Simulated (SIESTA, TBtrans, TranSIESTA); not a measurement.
# Na chain with an N atom bridging one bond: electron transport, part 2 of 5

Aim: the current through Na chain with an N atom bridging one bond as the bias grows, with the potential solved under bias. The current runs along the third cell vector; the first and last atoms are layers of the leads.

SIESTA 5.4.2, TranSIESTA 5.4.2 and TBtrans 5.4.2; PBE, numerical atomic orbitals (SZP), PseudoDojo norm-conserving files converted to PSML; Green functions with half-infinite leads (the session's first sound run).

So far. Step 2 (Bulk run of the lead): SIESTA lists orbital radii in bohr. The longest on the lead's atoms, 8.81 bohr, is 4.66 Å, so two such orbitals overlap up to 9.32 Å; the nearest atoms of layers two apart are 13.20 Å apart. The projectors of the pseudopotentials let the Hamiltonian reach a little farther than the overlap. Step 3 (The junction at zero bias, case first run): The open region is not held to a fixed charge; it ends 0.023 electron over neutrality, which is small.

## Step 4: T(E) at 0 V, case first run

This step: PBE, numerical atomic orbitals (SZP), PseudoDojo norm-conserving files converted to PSML; open system by non-equilibrium Green functions (TBtrans 5.4.2).

T(E) comes from the Green function of the saved Hamiltonian with both leads attached, energy by energy.

File TBT.fdf:

```
TS.Voltage 0 eV
%block TBT.k
  1 0 0 0.0
  0 1 0 0.0
  0 0 1 0.0
%endblock TBT.k
%block TBT.Contour.line
  from -2.0125 eV to 2.0125 eV
  delta 0.025 eV
  method mid-rule
%endblock TBT.Contour.line
TBT.T.Bulk true
TBT.DOS.Gf true
TBT.T.Eig 3
TBT.Elecs.Eta 0.0001 eV
TBT.DOS.A true
TBT.Current.Orb true
%include DEV.fdf
```

The run is started by

```bash
OMP_NUM_THREADS=1 mpirun -n 4 tbtrans TBT.fdf > main.tbt0.out
```

What it wrote:

```text
[set-up: chosen lines alone; mixer, timer, moment and ruler lines and repeats of a warning are left out throughout]
                           *  WELCOME TO TBtrans  *
reinit: Reading from file TBT.fdf
reinit: System Label: DEV
tbt: Number of transport k-points = 1
tbt: Electronic temperature (reference)             =  300.0000 K
tbt: No applied bias
tbt:           >> Electrodes <<
tbt: >> Left
tbt:   Chemical shift                               =    0.000000 eV
tbt:   Electronic temperature                       =  300.000000 K
tbt:   Electrode self-energy imaginary Eta          =  0.1000E-03 eV
tbt: >> Right
tbt:   Chemical shift                               =    0.000000 eV
tbt:   Electronic temperature                       =  300.000000 K
tbt:   Electrode self-energy imaginary Eta          =  0.1000E-03 eV
ts:              >> TBtrans contour <<
 Left principal cell is perfect!
 Right principal cell is perfect!
Region (5): [A]-device
  [ 4 -- 8 ]
  [ 1 -- 3 ]
  [ 4 -- 5 ]
  [ 9 -- 11 ]
  [ 7 -- 8 ]
Region (2): [TRI] device region
tbt: [memory] sum of electrode and sparse: 152.551 kB
tbt: Estimated file size of DEV.TBT.nc: 1.017 MB
[...]
Currents (ensure entire Fermi function window):
Left -> Right, V [V] / I [A]:  0.00000     V /  0.00000     A
Left -> Right, V [V] / P [W]:  0.00000     V /  0.00000     W
```

Wall time 0.71 s (4 MPI ranks of Arm Neoverse V1, shared host); peak memory 0.18 GiB.

This step gave:

```yaml
transmission_at_the_fermi_level: 0.003420
open_channels_of_the_lead: 0.9995
conductance: 0.01805 G₀
thermopower: 122.6 μV/K
```

One spin; set to 0 where a lead has no channel. Transmission against energy, zero at the Fermi level:

energy (eV), transmission and a bar:
```
   -2.000      0.000 
   -1.900      0.000 
   -1.800      0.000 
   -1.700      0.000 
   -1.600      0.000 
   -1.500      0.000 
   -1.400      0.000 
   -1.300      0.000 
   -1.200      0.000 
   -1.100      0.000 
   -1.000      0.000 
   -0.900      0.000 
   -0.800      0.112 ###
   -0.700      0.494 ###############
   -0.600      0.919 ############################
   -0.525      1.000 ##############################
   -0.500      0.997 ##############################
   -0.400      0.968 #############################
   -0.300      0.990 ##############################
   -0.200      0.867 ##########################
   -0.100      0.122 ####
    0.000      0.003 
    0.100      0.043 #
    0.200      0.072 ##
    0.300      0.089 ###
    0.400      0.099 ###
    0.500      0.106 ###
    0.600      0.112 ###
    0.700      0.117 ####
    0.800      0.123 ####
    0.900      0.129 ####
    1.000      0.136 ####
    1.100      0.144 ####
    1.200      0.152 #####
    1.300      0.161 #####
    1.400      0.169 #####
    1.500      0.176 #####
    1.600      0.180 #####
    1.625      0.181 #####
    1.700      0.179 #####
    1.800      0.168 #####
    1.900      0.155 #####
    2.000      0.135 ####
```

Mulliken DOS an atom, one spin over height of the atomic layer and energy from the Fermi level.

log10 of the mean of each cell in states/eV; the least values stand at a floor. Values, 12 rows by 5 columns:
```
-0.3 -0.6 -1.1 -0.6 -0.3
-0.9 -0.6 -1.0 -0.6 -0.9
-0.9 -0.6 -0.9 -0.6 -0.9
-0.8 -0.7 -0.8 -0.7 -0.8
-0.6 -0.8 -0.6 -0.8 -0.6
-0.4 -0.9 -0.2 -0.9 -0.4
-0.5 -0.4  0.3 -0.4 -0.5
-0.4 -0.4  0.1 -0.4 -0.4
-0.4 -0.7 -0.4 -0.7 -0.4
-4.1 -5.5 -4.9 -5.5 -4.1
-4.2 -5.5 -5.3 -5.5 -4.2
-4.2 -5.5 -5.5 -5.5 -4.2
```
Columns: height of the atomic layer (Å) from 11.6 to 21.6 (not evenly spaced); rows upwards: energy from the Fermi level (eV) from -2 to 2.

One spin. The open channels of the lead by energy, zero at the Fermi level:

| energy (eV) | open channels of the lead |
| --- | --- |
| -0.900 | 6.9e-6 |
| -0.800 | 0.999 |
| -0.700 | 0.999 |
| -0.600 | 0.999 |
| -0.500 | 0.999 |
| -0.400 | 0.999 |
| -0.300 | 0.999 |
| -0.200 | 0.999 |
| -0.100 | 0.999 |
| 0.000 | 1.000 |
| 0.100 | 1.000 |
| 0.200 | 1.000 |
| 0.300 | 1.000 |
| 0.400 | 1.000 |
| 0.500 | 1.000 |
| 0.600 | 1.000 |
| 0.700 | 1.000 |
| 0.800 | 1.000 |
| 0.900 | 1.000 |
| 1.000 | 1.000 |
| 1.100 | 1.000 |
| 1.200 | 1.000 |
| 1.300 | 1.000 |
| 1.400 | 1.000 |
| 1.500 | 1.000 |
| 1.600 | 1.000 |
| 1.700 | 1.000 |
| 1.800 | 1.000 |
| 1.900 | 3.00 |
| 2.000 | 3.00 |

The density of states, device has structure finer than the step of the table below, so its rows give means over 0.2 eV, whole bins alone (the curve runs from -2 to 2 eV). Peaks (eV: height): -0.68: 3.82, -0.17: 4.36.

One spin; device region. The density of states, device by energy, zero at the Fermi level; means over each step:

| energy (eV) | density of states, device (states/eV) |
| --- | --- |
| -1.0 | 3.5e-4 |
| -0.8 | 2.17 |
| -0.6 | 3.40 |
| -0.4 | 2.46 |
| -0.2 | 3.72 |
| 0.0 | 2.36 |
| 0.2 | 1.46 |
| 0.4 | 1.19 |
| 0.6 | 1.02 |
| 0.8 | 0.903 |
| 1.0 | 0.833 |
| 1.2 | 0.804 |
| 1.4 | 0.809 |
| 1.6 | 0.835 |
| 1.8 | 1.17 |

Eigenchannel transmission against energy, zero at the Fermi level:

| energy (eV) | channel 1 | channel 2 | channel 3 |
| --- | --- | --- | --- |
| -2.000 | 8.9e-10 | 4.2e-16 | 1.7e-16 |
| -1.800 | 8.8e-10 | 4.4e-16 | 1.8e-16 |
| -1.600 | 8.8e-10 | 4.5e-16 | 3.7e-16 |
| -1.400 | 8.8e-10 | 3.6e-15 | 4.2e-16 |
| -1.200 | 9.0e-10 | 1.2e-13 | 4.0e-16 |
| -1.000 | 1.1e-9 | 2.1e-11 | 3.9e-16 |
| -0.800 | 0.112 | 8.2e-10 | 4.0e-16 |
| -0.600 | 0.919 | 7.9e-10 | 4.4e-16 |
| -0.400 | 0.968 | 7.5e-10 | 1.7e-15 |
| -0.200 | 0.867 | 6.7e-10 | 2.8e-15 |
| 0.000 | 0.00342 | 2.4e-9 | 5.0e-14 |
| 0.200 | 0.0719 | 9.1e-10 | 1.2e-15 |
| 0.400 | 0.0992 | 8.4e-10 | 5.2e-16 |
| 0.600 | 0.112 | 8.2e-10 | 3.9e-16 |
| 0.800 | 0.123 | 8.0e-10 | 4.1e-16 |
| 1.000 | 0.136 | 7.8e-10 | 7.7e-16 |
| 1.200 | 0.152 | 7.7e-10 | 2.9e-15 |
| 1.400 | 0.169 | 7.6e-10 | 2.0e-14 |
| 1.600 | 0.180 | 7.5e-10 | 3.7e-13 |
| 1.800 | 0.168 | 8.3e-10 | 2.9e-10 |
| 2.000 | 0.133 | 0.00246 | 1.4e-4 |

The conductance is 0.0180 G0. That is a thermal mean; T at the Fermi level itself gives 0.00342 G0. By hand: With G0 = 2e²/h = 77.48 µS, G = 0.0180 × 77.48 µS = 1.40 µS, a resistance of 715 kΩ.

## Step 5: The open system under bias, bias 0.25 V

This step: PBE, numerical atomic orbitals (SZP), PseudoDojo norm-conserving files converted to PSML; open system by non-equilibrium Green functions (TranSIESTA 5.4.2).

The lower lead's level is set to +0.125 eV and the upper one's to -0.125 eV. The run starts from the density of the voltage before, since a large jump in bias often fails to converge.

File DEV.fdf:

```
SystemLabel DEV
NumberOfAtoms 11
NumberOfSpecies 2
%block ChemicalSpeciesLabel
  1 11 Na
  2 7 N
%endblock ChemicalSpeciesLabel
LatticeConstant 1.0 Ang
%block LatticeVectors
  9.000000 0.000000 0.000000
  0.000000 9.000000 0.000000
  0.000000 0.000000 33.200000
%endblock LatticeVectors
AtomicCoordinatesFormat Ang
%block AtomicCoordinatesAndAtomicSpecies
  4.500000 4.500000 1.650000 1
  4.500000 4.500000 4.950000 1
  4.500000 4.500000 8.250000 1
  4.500000 4.500000 11.550000 1
  4.500000 4.500000 14.850000 1
  5.696797 4.500000 16.600000 2
  4.500000 4.500000 18.350000 1
  4.500000 4.500000 21.650000 1
  4.500000 4.500000 24.950000 1
  4.500000 4.500000 28.250000 1
  4.500000 4.500000 31.550000 1
%endblock AtomicCoordinatesAndAtomicSpecies
XC.Functional GGA
XC.Authors PBE
PAO.BasisSize SZP
PAO.EnergyShift 0.01 Ry
PAO.SplitNorm 0.15
Mesh.Cutoff 300 Ry
ElectronicTemperature 300 K
Spin non-polarized
MaxSCFIterations 120
SCF.MustConverge true
SCF.DM.Tolerance 0.002
SCF.H.Tolerance 0.03 eV
TS.SCF.DM.Tolerance 0.0001
TS.SCF.H.Tolerance 3.675e-04 Ry
SCF.Mixer.Method Pulay
SCF.Mixer.Weight 0.1
SCF.Mixer.History 4
WriteMullikenPop 1
%block kgrid.MonkhorstPack
  1 0 0 0.0
  0 1 0 0.0
  0 0 5 0.0
%endblock kgrid.MonkhorstPack
%block TS.Elecs
  Left
  Right
%endblock TS.Elecs
%block TS.Elec.Left
  HS ELEC.TSHS
  DM-init bulk
  chemical-potential Left
  semi-inf-direction -A3
  electrode-position 1
  bulk true
  Eta 0.0001 eV
  Out-of-core true
  tbt.Out-of-core false
%endblock TS.Elec.Left
%block TS.Elec.Right
  HS ELEC.TSHS
  DM-init bulk
  chemical-potential Right
  semi-inf-direction +A3
  electrode-position end -1
  bulk true
  Eta 0.0001 eV
  Out-of-core true
  tbt.Out-of-core false
%endblock TS.Elec.Right
%block TS.ChemPots
  Left
  Right
%endblock TS.ChemPots
%block TS.ChemPot.Left
  mu V/2
  contour.eq
    begin
      C-Left
      T-Left
    end
%endblock TS.ChemPot.Left
%block TS.Contour.C-Left
  part circle
  from -80.0 eV + V/2 to -10 kT + V/2
  points 40
  method g-legendre
%endblock TS.Contour.C-Left
%block TS.Contour.T-Left
  part tail
  from prev to inf
  points 10
  method g-fermi
%endblock TS.Contour.T-Left
%block TS.ChemPot.Right
  mu -V/2
  contour.eq
    begin
      C-Right
      T-Right
    end
%endblock TS.ChemPot.Right
%block TS.Contour.C-Right
  part circle
  from -80.0 eV - V/2 to -10 kT - V/2
  points 40
  method g-legendre
%endblock TS.Contour.C-Right
%block TS.Contour.T-Right
  part tail
  from prev to inf
  points 10
  method g-fermi
%endblock TS.Contour.T-Right
TS.Elecs.Neglect.Principal true
TS.Contours.Eq.Pole 2.5 eV
%block TS.Contours.nEq
  neq
%endblock TS.Contours.nEq
%block TS.Contour.nEq.neq
  part line
  from -|V|/2 - 5 kT to |V|/2 + 5 kT
  delta 0.02 eV
  method mid-rule
%endblock TS.Contour.nEq.neq
SaveElectrostaticPotential true
DM.UseSaveDM true
SolutionMethod transiesta
TS.Voltage 0.25 eV
TS.SCF.dQ.Converge false
TS.Contours.nEq.Eta 0.005 eV
```

The run is started by

```bash
OMP_NUM_THREADS=1 mpirun -n 4 siesta DEV.fdf > main.scf0.25.out
```

What it wrote:

```text
[set-up: chosen lines alone; mixer, timer, moment and ruler lines and repeats of a warning are left out throughout]
                           *  WELCOME TO SIESTA  *
reinit: Reading from file DEV.fdf
reinit: System Label: DEV
Semicore shell(s) with  8 electrons included in the valence for Na
# WARNING: This information might be incomplete!
siesta: System type = bulk
initatomlists: Number of atoms, orbitals, and projectors:     11    89    88
redata: Spin configuration                          = none
redata: Mesh Cutoff                                 =   300.0000 Ry
redata: Max. number of SCF Iter                     =      120
Total number of electrons:    95.000000
siesta: k-grid: Number of k-points = 3
ts: Voltage                                         =    0.2500 Volts
ts: Electronic temperature                          =  300.000000 K
ts: Solution method                                 =    BTD
ts:           >> Electrodes <<
ts: >> Left
ts:   Semi-infinite direction for electrode         = negative wrt. E3
ts:   Chemical shift                                =    0.125000 eV
ts:   Electronic temperature                        =  300.000000 K
ts:   Bulk H, S in electrode region                 =    T
ts: >> Right
ts:   Semi-infinite direction for electrode         = positive wrt. E3
ts:   Chemical shift                                =   -0.125000 eV
ts:   Electronic temperature                        =  300.000000 K
ts:   Bulk H, S in electrode region                 =    T
ts:            >> Residual contour <<
ts:    Number of poles                              =   16
ts:    Number of poles                              =   16
ts:          >> Equilibrium contour <<
ts:         >> non-Equilibrium contour <<
 Left principal cell is perfect!
 Right principal cell is perfect!
Attempting to read DM, EDM from TSDE file... Succeeded...
                     *  WELCOME TO TRANSIESTA  *
InitMesh: MESH = 96 x 96 x 360 = 3317760
InitMesh: Mesh cutoff (required, used) =   300.000   314.456 Ry
[...]
transiesta: Charge distribution, target =     95.00000
Total charge                  [Q]  :     95.02339
Device                        [D]  :     40.63983
Left                          [E1] :    26.67818
Left                 / device [C1] :     0.35269
Right                         [E2] :    26.67818
Right                / device [C2] :     0.35269
Other                         [O]  :      0.32182
Excess charge                [dQ]  :  2.33925E-02
ts-q:         D        E1        C1        E2        C2         dQ
ts-q:    40.357    26.678     0.380    26.678     0.273 -0.312E+00
[...]
iscf     Eharris(eV)        E_KS(eV)     FreeEng(eV)     dDmax    Ef(eV) dHmax(eV)
ts-scf:    1   -14836.817659   -14839.931770   -14839.931770  0.115850 -2.705952  5.539921
ts-q:    42.401    26.678     0.333    26.678     0.385  0.180E+01
ts-scf:    2   -14796.398379   -14833.756775   -14833.756775  0.680686 -2.705952 27.410362
ts-q:    40.916    26.678     0.307    26.678     0.385  0.287E+00
ts-scf:    3   -14842.688913   -14841.975237   -14841.975237  0.441860 -2.705952  5.125253
ts-q:    40.613    26.678     0.353    26.678     0.355 -0.610E-03
ts-scf:    4   -14840.850325   -14841.840391   -14841.840391  0.141832 -2.705952  0.919125
ts-q:    40.649    26.678     0.352    26.678     0.354  0.334E-01
ts-scf:    5   -14841.997154   -14841.928846   -14841.928846  0.022956 -2.705952  0.130487
ts-q:    40.620    26.678     0.350    26.678     0.351 -0.124E-02
ts-scf:    6   -14841.652582   -14841.790627   -14841.790627  0.014840 -2.705952  0.374838
ts-q:    40.642    26.678     0.350    26.678     0.352  0.220E-01
ts-scf:    7   -14841.939355   -14841.867793   -14841.867793  0.010372 -2.705952  0.043470
ts-q:    40.643    26.678     0.351    26.678     0.351  0.235E-01
ts-scf:    8   -14841.886277   -14841.877375   -14841.877375  0.011873 -2.705952  0.041395
ts-q:    40.644    26.678     0.351    26.678     0.352  0.245E-01
ts-scf:    9   -14841.887362   -14841.882346   -14841.882346  0.001174 -2.705952  0.043282
ts-q:    40.643    26.678     0.352    26.678     0.351  0.241E-01
ts-scf:   10   -14841.886378   -14841.884431   -14841.884431  0.005405 -2.705952  0.033474
ts-q:    40.643    26.678     0.352    26.678     0.351  0.238E-01
ts-scf:   11   -14841.880083   -14841.882240   -14841.882240  0.001176 -2.705952  0.030620
ts-q:    40.629    26.678     0.352    26.678     0.351  0.991E-02
ts-scf:   12   -14841.789636   -14841.835800   -14841.835800  0.005988 -2.705952  0.208715
ts-q:    40.641    26.678     0.352    26.678     0.351  0.220E-01
ts-scf:   13   -14841.912825   -14841.875490   -14841.875490  0.004898 -2.705952  0.008997
ts-q:    40.641    26.678     0.352    26.678     0.351  0.222E-01
ts-scf:   14   -14841.872020   -14841.873770   -14841.873770  0.001019 -2.705952  0.002415
ts-q:    40.641    26.678     0.352    26.678     0.351  0.220E-01
ts-scf:   15   -14841.868430   -14841.871088   -14841.871088  0.000442 -2.705952  0.003152
ts-q:    40.641    26.678     0.352    26.678     0.351  0.222E-01
ts-scf:   16   -14841.870744   -14841.870922   -14841.870922  0.000213 -2.705952  0.000904
ts-q:    40.641    26.678     0.352    26.678     0.351  0.222E-01
ts-scf:   17   -14841.871533   -14841.871229   -14841.871229  0.000128 -2.705952  0.001248
ts-q:    40.641    26.678     0.352    26.678     0.351  0.222E-01
ts-scf:   18   -14841.871366   -14841.871299   -14841.871299  0.000040 -2.705952  0.000419
SCF Convergence by DM+H criterion
max |DM_out - DM_in|         :     0.0000404876
max |H_out - H_in|      (eV) :     0.0004193752
     Q(TS) - Q(dev)          :     0.0222055913
SCF cycle converged after 18 iterations
[...]
siesta: E_KS(eV) =           -12700.9516
[...]
Max    0.365033    constrained
[...]
Max    0.365033    constrained
[...]
transiesta: Charge distribution, target =     95.00000
Total charge                  [Q]  :     95.02221
Device                        [D]  :     40.64124
Left                          [E1] :    26.67818
Left                 / device [C1] :     0.35176
Right                         [E2] :    26.67818
Right                / device [C2] :     0.35103
Other                         [O]  :      0.32182
Excess charge                [dQ]  :  2.22056E-02
[...]
siesta: Final energy (eV):
siesta:  Band Struct. =   -2810.442784
siesta:       Kinetic =    7799.067479
siesta:       Hartree =    9210.237654
siesta:         Edftu =       0.000000
siesta:       Eso     =       0.000000
siesta:    Ext. field =       0.000000
siesta:         Exch. =   -1846.156773
siesta:         Corr. =    -102.955465
siesta:     Bulk bias =       0.000000
siesta:   Exch.-corr. =   -1949.112237
siesta:  Ion-electron =  -26517.095501
siesta:       Ion-ion =   -1244.049041
siesta:       Ekinion =       0.000000
siesta: D3 dispersion =       0.000000
siesta:         Total =  -12700.951647
ts:         E-dN  =       0.880171
ts:     Band Stru =   -1139.894288
ts:       Kinetic =    3232.776868
ts:      Ion-elec =  -24091.724542
ts:         Total =  -14841.871299
siesta:         Fermi =      -2.705952
siesta: Atomic forces (eV/Ang):
siesta:      1    0.000013    0.000000   -0.000738
siesta:      2    0.000193    0.000000    0.010528
siesta:      3   -0.002889    0.000000   -0.052992
siesta:      4    0.006162    0.000000   -0.018655
siesta:      5   -0.151381    0.000000   -0.365033
siesta:      6    0.199758    0.000000    0.158708
siesta:      7   -0.046806    0.000000    0.225160
siesta:      8    0.005935    0.000000   -0.008799
siesta:      9   -0.003192    0.000000    0.129766
siesta:     10    0.000117    0.000000   -0.027872
siesta:     11    0.000012    0.000000   -0.062324
siesta: ----------------------------------------
siesta:    Tot    0.007922    0.000000   -0.012250
[...]
WARNING: BASIS_ENTHALPY and BASIS_HARRIS_ENTHALPY files are deprecated. They will be removed in future releases.
[...]
Mulliken Atomic Populations:
Atom #   charge [q] valence [e]  Species
     1    -0.000000    9.000000  Na
     2     0.000636    8.999364  Na
     3    -0.015603    9.015603  Na
     4     0.025489    8.974511  Na
     5     0.153172    8.846828  Na
     6    -0.362692    5.362692  N
     7     0.143737    8.856263  Na
     8     0.047662    8.952338  Na
     9    -0.014778    9.014778  Na
    10     0.000171    8.999829  Na
    11     0.000000    9.000000  Na
--------------------
 Total    -0.022206
dhscf: Vacuum level (max, mean) =    0.984722    0.124440 eV
[...]
Job completed
Job completed
```

Run time: 21 s. Hardware: 4 MPI ranks; peak memory 1.1 GiB.

This step gave:

* excess charge of the open region: 0.0222 e

Electrostatic, mean over the points within 1.5 Å of the atoms' projections. The potential energy less that at 0 V, bias 0.25 V by z:

z (Å), potential energy less that at 0 V, bias 0.25 V (eV) and a bar from the least value:
```
        0      0.125 ###########################
        2      0.122 ###########################
        4      0.119 ###########################
        6      0.115 ##########################
        8      0.111 ##########################
       10      0.142 #############################
       12      0.152 ##############################
       14      0.032 ##################
       16     -0.036 ###########
       18     -0.031 ###########
       20     -0.082 ######
       22     -0.143 
       24     -0.130 #
       26     -0.119 ##
       28     -0.120 ##
       30     -0.122 ##
       32     -0.124 ##
```

The open region is not held to a fixed charge; it ends 0.022 electron over neutrality, which is small.

[end of part 2 of 5]

[Logs are printed without paths, hosts, clocks, repeated set-up lines and the standing remarks that a program may print on its own settings, such as how far it seeks lower states.]

[Hosts, paths, dates, database ids (printed as entryN), source tags and the programs' standing remarks are cut or masked in the printed files.]

[The hand estimate by Mott's formula is printed only where it lies within 25 % of the full integral.]
